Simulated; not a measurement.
# How settings change the result for generalised stacking fault on (112) of a Nb-Li solid solution (54 atoms), part 2 of 3

One fixed geometry of generalised stacking fault on (112) of a Nb-Li solid solution (54 atoms) is solved on a ladder of settings. A setting counts as converged where the r.m.s. difference of forces stays under 1 % of the r.m.s. force.

Kohn-Sham DFT, PBE, PAW (set soft_2), plane waves.

The cell: 30 Nb and 24 Li. The cell is under 6 Å thick along one periodic direction. The host structure and its lattice constant were typed by rule, without a check against the phase diagram.

So far. Step 4 (Functional RPBE): Forces differ from the reference by 23 meV/Å r.m.s., 4.5 % of their size; the pressure by +1.7 GPa. Step 5 (Cutoff 300 eV): Forces differ from the reference by 1.2 meV/Å r.m.s., 0.24 % of their size, well within a tolerance of 1 %; the energy by +19 meV/atom. The setting is coarser than the default on purpose.

### 6. Spin polarised

Spin is switched on, but no starting moments are typed.

Contents of input.yaml:

```yaml
crystal:
  lattice:
    - [8.82021, 0.0, 0.0]
    - [0.0, 4.80111, 0.0]
    - [0.98001, 0.0, 25.14732]
  atoms:
    [... the 54 atom lines of step 2 ...]
kpoints:
  mp_grid: { grid: [2, 4, 1] }
hamiltonian:
  xc: pbe
scf:
  occupations: { method: fermi_dirac, width: 0.1 }
  lower_state_search: "off"
output:
  forces: true
  stress: true
  populations: true
  dos:
    method: { smearing: { sigma: 0.08 } }
    de: 0.1
    projected: { site_lists: { Li: [Li], Nb: [Nb] } }
  eigenvalues: true
magnetization:
  spin_polarized: true
```

The run is started by

```bash
dft run input.yaml --threads 4 --pin off --max-ram 8192MiB --backend cpu --events-out ev --progress --plain --runs-dir out
```

Numbers of over 12 decimals in the logs are rounded to 6 here.

Log:

```text
band count auto-derived: 330 (N_el = 462.0; filled up to band 231; 285 by the electrons, moments and atoms)
[...]
Crystal: 54 atoms, lattice volume = 1064.908 Å³
Basis set: ecut = 420 eV, 20745 PW (Γ), exchange–correlation on 120×72×360 points (8 copies of the dense FFT grid, shifted against one another)
Bands: 330, of which v1, the nominal top of the filled ones, is band 231 counted from 1 (230 counted from 0)
Symmetry: 1 space group operations
[...]
k-points: 6 of 8 (time reversal used)
[...]
SCF iter   1: F=—  HF=-141488.427854 eV  |F-HF|=—  |Δ(HF+E_count)|=         —  Δρ=3.94e-2 (↑3.94e-2 ↓3.94e-2)  dr2=1.92e2  dr2_m=0.00e0  M=0.000 μB ∫|m|=0.000 μB  β_m=0.30  ethr=3.10e-3  ⟨swp⟩=5.3  Hψ=7676  notcnv=0  defer=95
[...]
spin=Collinear: Kerker preconditioning applied to the charge; magnetization (m = ρ↑ − ρ↓) channel mixes plain (no charge-response kernel on spin).
SCF iter   2: F=—  HF=-141467.056229 eV  |F-HF|=—  |Δ(HF+E_count)|=    2.14e1  Δρ=2.57e-2 (↑2.57e-2 ↓2.57e-2)  dr2=7.60e1  dr2_m=0.00e0  M=0.000 μB ∫|m|=0.000 μB  β_m=0.54  ethr=3.10e-3  ⟨swp⟩=2.0  Hψ=3134  notcnv=0  defer=194
SCF iter   3: F=—  HF=-141453.984043 eV  |F-HF|=—  |Δ(HF+E_count)|=    1.31e1  Δρ=7.82e-3 (↑7.82e-3 ↓7.82e-3)  dr2=2.73e1  dr2_m=0.00e0  M=0.000 μB ∫|m|=0.000 μB  β_m=0.58  ethr=3.10e-3  ⟨swp⟩=4.2  Hψ=4962  notcnv=0  defer=182
[...]
SCF iter  33: F=—  HF=-141453.535534 eV  |F-HF|=—  |Δ(HF+E_count)|=   1.86e-9  Δρ=1.13e-6 (↑1.13e-6 ↓1.13e-6)  dr2=2.31e-7  dr2_m=0.00e0  M=0.000 μB ∫|m|=0.000 μB  β_m=0.61  ethr=2.16e-11  ⟨swp⟩=8.0  Hψ=5110  notcnv=0
SCF iter  34: F=-141453.535534 eV  HF=-141453.535534 eV  |F-HF|=2.96e-8  |Δ(HF+E_count)|=   1.15e-8  Δρ=3.69e-7 (↑3.69e-7 ↓3.69e-7)  dr2=3.17e-8  dr2_m=0.00e0  M=0.000 μB ∫|m|=0.000 μB  ethr=2.16e-11  ⟨swp⟩=1.0  Hψ=3882  notcnv=0
SCF 1 converged in 34 iterations: F = -141453.535534 eV  dr2 = 3.17e-8
[...]
SCF converged after 34 iterations
Magnetization: 0.0000 μB (231.0000 up, 231.0000 down)
Absolute magnetization: 0.0000 μB (∫|ρ↑−ρ↓|)
[...]
Per-site moments (μB) at R_I (Å): [(0.0, 1.210881), (0.0, 1.204336), (0.0, 1.204336), (0.0, 1.206690), (0.0, 1.212231), (0.0, 1.210943), (0.0, 1.206690), (0.0, 1.203676), [...]
Free energy (F): -141453.535534 eV
[...]
Internal energy: -141451.424328 eV  (E = F + TS)
E sigma→0 (E₀):  -141452.479931 eV
Entropy (-TS):   -2.111206 eV (-39.096 meV/atom)
Fermi energy:    9.214393 eV
[...]
Σ components = -141453.535534   (vs F -141453.535534, Δ=0.00e0)
--- Forces (eV/Å), atoms counted from 1 ---
  atom   1  Nb     0.15186394     0.02504217     0.18051986
  atom   2  Nb     1.64941408    -0.00736571     0.75824643
  atom   3  Li     0.09543741    -0.04721842     0.08887938
  atom   4  Nb    -2.21482377     0.06224549    -0.49321656
[...]
atom  54  Li     0.11006465     0.00128241     0.05548831
  max |Σ_I F_I| component: 7.28e-5 eV/Å
--- Stress (GPa, compression-positive) ---
      -11.167450       0.021574       0.092753
        0.021574      -9.794484       0.037608
        0.092753       0.037608      -9.950546
  P = ⅓ Tr σ = -10.3042 GPa (-103.042 kbar)
--- Band table (eV; the first three rows and the last of 12) ---
[...]
--- Löwdin populations: 54 sites ---
  site symbol       q [e]    m [muB]
     0     Nb     13.0057     0.0000
     1     Nb     13.1945     0.0000
     2     Li      2.6405     0.0000
[...]
53     Li      2.6237     0.0000
  spilling = 0.008382 (of n_electrons = 462.000000)
```

It took 7.8 min on 4 threads of Arm Neoverse V1, shared host; peak memory 6.5 GiB.

The program notes that spin was on with no starting moments.

Keys that differ from the reference: magnetization.spin_polarized = true and scf.lower_state_search = "off".

Forces differ from the reference by 0.013 meV/Å r.m.s., 0.0026 % of their size. It took 7.8 min and 34 cycles; the reference's time can't be set against it, since the two runs asked for unlike analyses. The run ended on the unpolarised solution; from a start without moments that doesn't show that none is preferred.

Numbers from this run:

| Quantity | Value |
| --- | --- |
| free energy | -141453.5355 eV |
| free energy per atom | -2619.5099 eV/atom |
| SCF cycles | 34 |
| pressure | -10.3 GPa |
| r.m.s. force component | 0.5183 eV/Å |
| longest force | 2.428 eV/Å |
| Fermi energy | 9.214 eV |
| levels partly filled by over 2 per cent | 286 |
| spilling of the projection | 0.008382 |

Length of the force by element:

```
element  coordination  atoms  mean length of the force (eV/Å)  spread   least   most
     Li           all     24                            0.202  0.0832  0.0837  0.387
     Nb           all     30                            0.910   0.765   0.131   2.43
```

States in the cell by windows of 1 eV, zero at the Fermi level; the larger projections on atomic orbitals stand beside the total:

```
from (eV)  to (eV)  total up  total down  Nb d  Nb s  Li s
      -14       -6       0.0         0.0   0.0   0.0   0.0
       -6       -5       0.1         0.1   0.0   0.2   0.0
       -5       -4       1.8         1.8   0.1   2.7   0.6
       -4       -3       4.8         4.8   1.3   5.9   2.1
       -3       -2      17.0        17.0  21.0   8.3   4.2
       -2       -1      28.4        28.4  46.8   4.3   4.5
       -1        0      34.4        34.4  58.8   3.2   3.7
        0        1      26.8        26.8  42.5   3.0   3.0
        1        2      21.9        21.9  35.7   2.1   1.6
```

The curve was stored every 0.10 eV, coarse against its broadening of 0.08 eV, so these counts are rough.

The stored curve holds about 173 of the 462 electrons; the rest, give or take the few that broadening carries across the Fermi level, lie in deeper levels below its range.

The levels nearest the highest filled one (over half full), pooled over k-points and spins:

```
level less the highest filled one (eV)  occupation
                               -0.0124       0.577
                               -0.0124       0.577
                               -2.0e-4       0.547
                               -2.0e-4       0.547
                                     0       0.546
                                     0       0.546
                                0.0201       0.496
                                0.0201       0.496
                                0.0275       0.478
                                0.0275       0.478
                                0.0298       0.472
                                0.0298       0.472
```

### 7. Functional BLYP

BLYP pairs Becke exchange with LYP correlation, a common choice for molecules and liquids; it tends to underbind solids.

This step: Kohn-Sham DFT, BLYP, PAW (set soft_2), plane waves.

input.yaml, the sections that differ from step 6:

```yaml
hamiltonian:
  xc: blyp
scf:
  occupations: { method: fermi_dirac, width: 0.1 }
output:
  forces: true
  stress: true
  populations: true
  dos:
    method: { smearing: { sigma: 0.15 } }
    de: 0.1
    projected: { site_lists: { Li: [Li], Nb: [Nb] } }
  eigenvalues: true
# crystal, kpoints: as in step 6
# magnetization: removed
```

Log:

```text
[...]
Crystal: 54 atoms, lattice volume = 1064.908 Å³
Basis set: ecut = 420 eV, 20745 PW (Γ), exchange–correlation on 120×72×360 points (8 copies of the dense FFT grid, shifted against one another)
Bands: 285, of which v1, the nominal top of the filled ones, is band 231 counted from 1 (230 counted from 0)
Symmetry: 1 space group operations
[...]
k-points: 6 of 8 (time reversal used)
[...]
SCF iter   1: F=—  HF=-141853.035309 eV  |F-HF|=—  |Δ(HF+E_count)|=         —  Δρ=1.22e-2  dr2=2.44e1  ethr=1.77e-3  ⟨swp⟩=9.7  Hψ=7393  notcnv=0
[...]
SCF iter   9: F=—  HF=-141852.498972 eV  |F-HF|=—  |Δ(HF+E_count)|=   3.08e-7  Δρ=3.02e-6  dr2=2.36e-7  ethr=6.03e-10  ⟨swp⟩=2.0  Hψ=2265  notcnv=0
SCF iter  10: F=-141852.498972 eV  HF=-141852.498972 eV  |F-HF|=1.95e-8  |Δ(HF+E_count)|=   6.49e-8  Δρ=1.25e-6  dr2=4.34e-8  ethr=2.16e-11  ⟨swp⟩=8.0  Hψ=5771  notcnv=0
SCF 1 converged in 10 iterations: F = -141852.498972 eV  dr2 = 4.34e-8
[...]
SCF converged after 10 iterations
Free energy (F): -141852.498972 eV
[...]
Internal energy: -141850.386838 eV  (E = F + TS)
E sigma→0 (E₀):  -141851.442905 eV
Entropy (-TS):   -2.112134 eV (-39.114 meV/atom)
Fermi energy:    9.717859 eV
[...]
Σ components = -141852.498972   (vs F -141852.498972, Δ=0.00e0)
--- Forces (eV/Å), atoms counted from 1 ---
  atom   1  Nb     0.06707541     0.02113549     0.22023082
  atom   2  Nb     1.55107282    -0.00645330     0.73789783
  atom   3  Li     0.10323417    -0.04304650     0.09032350
  atom   4  Nb    -2.06111958     0.05793422    -0.44052232
[...]
atom  54  Li     0.06252308     0.00091896     0.04314207
  max |Σ_I F_I| component: 2.90e-5 eV/Å
--- Stress (GPa, compression-positive) ---
       -8.702760       0.019773       0.063113
        0.019773      -7.252132       0.037080
        0.063113       0.037080      -7.530205
  P = ⅓ Tr σ = -7.8284 GPa (-78.284 kbar)
--- Band table (eV; the first three rows and the last of 6) ---
[...]
--- Löwdin populations: 54 sites ---
  site symbol       q [e]
     0     Nb     13.0313
     1     Nb     13.2331
     2     Li      2.6141
[...]
53     Li      2.6014
  spilling = 0.007665 (of n_electrons = 462.000000)
```

Run time: 1.8 min. Hardware: 4 threads; peak memory 4.6 GiB.

Forces differ from the reference by 80 meV/Å r.m.s., 15 % of their size; the pressure by +2.5 GPa.

### 8. Support functions medium

With localised support functions most steps grow linearly with size, though the diagonalisation grows faster unless the density matrix is cut; this run measures error and cost at this size. The level medium gives here a grid of 36×24×108 points and a radius of 4.04 Å.

This step: Kohn-Sham DFT, PBE, PAW (set soft_2), localised support functions (medium).

input.yaml, the sections that differ from step 7:

```yaml
hamiltonian:
  xc: pbe
scf:
  occupations: { method: fermi_dirac, width: 0.1 }
  eigensolver: { kind: { support_functions: { accuracy: medium } } }
  mixing: { beta: 0.2 }
  max_iter: 150
output:
  forces: true
  stress: true
# crystal, kpoints: as in step 7
```

Log:

```text
Warning: scf.eigensolver.kind.support_functions: disabling space-group detection — the functions' gradient is summed over unrotated k-points, so no spatial operation reduces the k-mesh or symmetrises the density; time reversal is kept, so that k and −k are solved as one point where they differ and the mesh holds both, and exact exchange and, on two spinor components, a DFT+U term hold to it where the run has them: [...]
settings of this run that can trade accuracy for cost: scf.eigensolver.kind.support_functions [...]
[...]
Crystal: 54 atoms, lattice volume = 1064.908 Å³
Basis set: ecut = 420 eV, 20745 PW (Γ), exchange–correlation on 120×72×360 points (8 copies of the dense FFT grid, shifted against one another)
Bands: 278, of which v1, the nominal top of the filled ones, is band 231 counted from 1 (230 counted from 0)
Symmetry: 1 space group operations
k-points: 6 of 8 (time reversal used)
[...]
Eigensolver: Support functions (medium, 36×24×108 points, laid for a spacing of at most 0.246777 Å, radius 4.037192 Å, 2 species' potentials softened for the grid, 2 wholly corrected for its errors in the mean over positions, 2 with the egg-box correction, energy correction by stochastic trace)
[...]
SCF iter   1: F=—  HF=-141478.764175 eV  |F-HF|=—  |Δ(HF+E_count)|=         —  Δρ=7.60e-2  dr2=1.79e2  ethr=1.00e-1
[...]
SCF iter  17: F=—  HF=-141453.553297 eV  |F-HF|=—  |Δ(HF+E_count)|=   5.22e-4  Δρ=7.96e-6  dr2=1.11e-6  ethr=8.15e-10  κ⁻¹=4.4e-6(r=7)
SCF iter  18: F=-141453.553764 eV  HF=-141453.553764 eV  |F-HF|=9.79e-8  |Δ(HF+E_count)|=   4.67e-4  Δρ=6.32e-6  dr2=4.39e-7  ethr=2.39e-10
SCF 1 converged in 18 iterations: F = -141453.564776 eV  dr2 = 4.39e-7
[...]
SCF converged after 18 iterations
Stability not checked: this state was not tested for a lower state beside it, because the mixer in use, unlike msr1, does not test its closes by its own steps (another_mixer; see scf.mixing.algorithm and scf.lower_state_search)
Free energy (F): -141453.564776 eV
[...]
Internal energy: -141451.454488 eV  (E = F + TS)
E sigma→0 (E₀):  -141452.509632 eV
Entropy (-TS):   -2.110288 eV (-39.079 meV/atom)
Fermi energy:    9.214460 eV
[...]
Σ components = -141453.564776   (vs F -141453.564776, Δ=0.00e0)
--- Forces (eV/Å), atoms counted from 1 ---
  atom   1  Nb     0.15226551     0.02496818     0.18065839
  atom   2  Nb     1.64859785    -0.00720109     0.75865217
  atom   3  Li     0.09357461    -0.04718213     0.08799256
  atom   4  Nb    -2.21308662     0.06239578    -0.49351827
[...]
atom  54  Li     0.10690174     0.00128863     0.05463440
  max |Σ_I F_I| component: 1.11e-2 eV/Å
--- Stress (GPa, compression-positive) ---
      -11.129487       0.021590       0.094757
        0.021589      -9.796270       0.037684
        0.094757       0.037684      -9.942909
  P = ⅓ Tr σ = -10.2896 GPa (-102.896 kbar)
--- Band table (eV; the first three rows and the last of 6) ---
[...]
guard bands above this table: 16 of the run's 278 bands (output.publish_guard_bands: true publishes all)
[...]
```

Elapsed: 2.9 min, on 4 threads; peak memory 2 GiB; 11 min of CPU time.

The program notes that the band table was not solved further than the SCF left it and it switched symmetry off.

Keys that differ from the reference: support_functions.accuracy = "medium", scf.max_iter = 150 and scf.mixing.beta = 0.2.

Forces differ from the reference by 1.0 meV/Å r.m.s., 0.20 % of their size, well within a tolerance of 1 %; the energy by -0.54 meV/atom. It took 2.9 min and 18 cycles; the reference's time can't be set against it, since the two runs asked for unlike analyses.

### 9. Changed: total_charge = -1

Changed here: total_charge = -1.

This step: Kohn-Sham DFT, PBE, PAW (set soft_2), plane waves.

input.yaml, the sections that differ from step 8:

```yaml
scf:
  occupations: { method: fermi_dirac, width: 0.1 }
output:
  forces: true
  stress: true
  populations: intrinsic
  dos:
    method: { smearing: { sigma: 0.08 } }
    de: 0.1
    projected: { site_lists: { Li: [Li], Nb: [Nb] } }
  eigenvalues: true
total_charge: -1
# crystal, kpoints, hamiltonian: as in step 8
```

Log:

```text
[...]
Crystal: 54 atoms, lattice volume = 1064.908 Å³
Basis set: ecut = 420 eV, 20745 PW (Γ), exchange–correlation on 120×72×360 points (8 copies of the dense FFT grid, shifted against one another)
Bands: 286, of which v1, the nominal top of the filled ones, is band 232 counted from 1 (231 counted from 0)
Symmetry: 1 space group operations
[...]
k-points: 6 of 8 (time reversal used)
[...]
SCF iter   1: F=—  HF=-141448.356452 eV  |F-HF|=—  |Δ(HF+E_count)|=         —  Δρ=2.81e-2  dr2=5.97e2  ethr=1.77e-3  ⟨swp⟩=9.8  Hψ=7793  notcnv=0
[...]
SCF iter   9: F=—  HF=-141444.316102 eV  |F-HF|=—  |Δ(HF+E_count)|=   1.82e-7  Δρ=3.45e-6  dr2=5.08e-7  ethr=5.34e-10  ⟨swp⟩=2.0  Hψ=2255  notcnv=0
SCF iter  10: F=-141444.316102 eV  HF=-141444.316102 eV  |F-HF|=3.08e-8  |Δ(HF+E_count)|=   3.18e-8  Δρ=1.21e-6  dr2=4.22e-8  ethr=2.16e-11  ⟨swp⟩=6.0  Hψ=6519  notcnv=0
SCF 1 converged in 10 iterations: F = -141444.316102 eV  dr2 = 4.22e-8
[...]
SCF converged after 10 iterations
Free energy (F): -141444.316102 eV
[...]
Internal energy: -141442.213762 eV  (E = F + TS)
E sigma→0 (E₀):  -141443.264932 eV
Entropy (-TS):   -2.102340 eV (-38.932 meV/atom)
Fermi energy:    9.224481 eV
[...]
Σ components = -141444.316102   (vs F -141444.316102, Δ=0.00e0)
--- Forces (eV/Å), atoms counted from 1 ---
  atom   1  Nb     0.13724814     0.02463989     0.18442658
  atom   2  Nb     1.64161161    -0.00743443     0.74807943
  atom   3  Li     0.09343312    -0.04730353     0.08631354
  atom   4  Nb    -2.21198576     0.06281355    -0.48882966
[...]
atom  54  Li     0.10818003     0.00134418     0.05449937
  max |Σ_I F_I| component: 2.17e-5 eV/Å
--- Stress (GPa, compression-positive) ---
      -11.911924       0.021761       0.090625
        0.021761     -10.518146       0.038254
        0.090625       0.038254     -10.670591
  P = ⅓ Tr σ = -11.0336 GPa (-110.336 kbar)
--- Band table (eV; the first three rows and the last of 6) ---
[...]
--- intrinsic populations: 54 sites ---
  site symbol       q [e]
     0     Nb     13.1203
     1     Nb     13.3530
     2     Li      2.6705
[...]
53     Li      2.6465
  spilling = 0.000000 (of n_electrons = 463.000000)
```

Wall time 2 min (4 threads); peak memory 4.5 GiB.

Forces differ from the reference by 6.3 meV/Å r.m.s., 1.2 % of their size.

### 10. What each setting buys

Differences are against the plane-wave reference (Kohn-Sham DFT, PBE, PAW (set soft_2), plane waves), whose r.m.s. force component is 0.518 eV/Å. Energies are set beside the reference only for runs with its functional, potentials and electron count. The program adds a Pulay correction for the finite basis to its stress, so pressure follows the cutoff otherwise than in a code without one. Times are for 4 threads of Arm Neoverse V1, shared host. The reference's time includes the DOS and grids, which some other runs skip.

```csv
run,"Δ force, r.m.s. (meV/Å)",share of r.m.s. force (%),Δ energy (meV/atom),Δ pressure (GPa),cycles,time,host memory (GiB)
reference,-,-,-,-,9,2 min,4.5
rPW86 exchange with PBE correlation+rVV10,68.6,13.2,-,0.901,10,2.1 min,4.9
functional RPBE,23.1,4.45,-,1.71,9,1.8 min,4.5
cutoff 300 eV,1.24,0.238,19.3,-0.0122,9,70 s,3.0
spin polarised §,0.013,0.0026,0,0,34,7.8 min,6.5
functional BLYP,79.6,15.4,-,2.48,10,1.8 min,4.6
support functions medium,1.04,0.201,-0.541,0.0146,18,2.9 min,2.0
total_charge = -1,6.27,1.21,-,-,10,2 min,4.5
```

§ No starting moments were typed, so this run doesn't test for magnetism.

[end of part 2 of 3]

[Logs are printed without paths, hosts, clocks, repeated set-up lines and the standing remarks that a program may print on its own settings, such as how far it seeks lower states.]

[Hosts, paths, dates, database ids (printed as entryN), source tags and the programs' standing remarks are cut or masked in the printed files.]
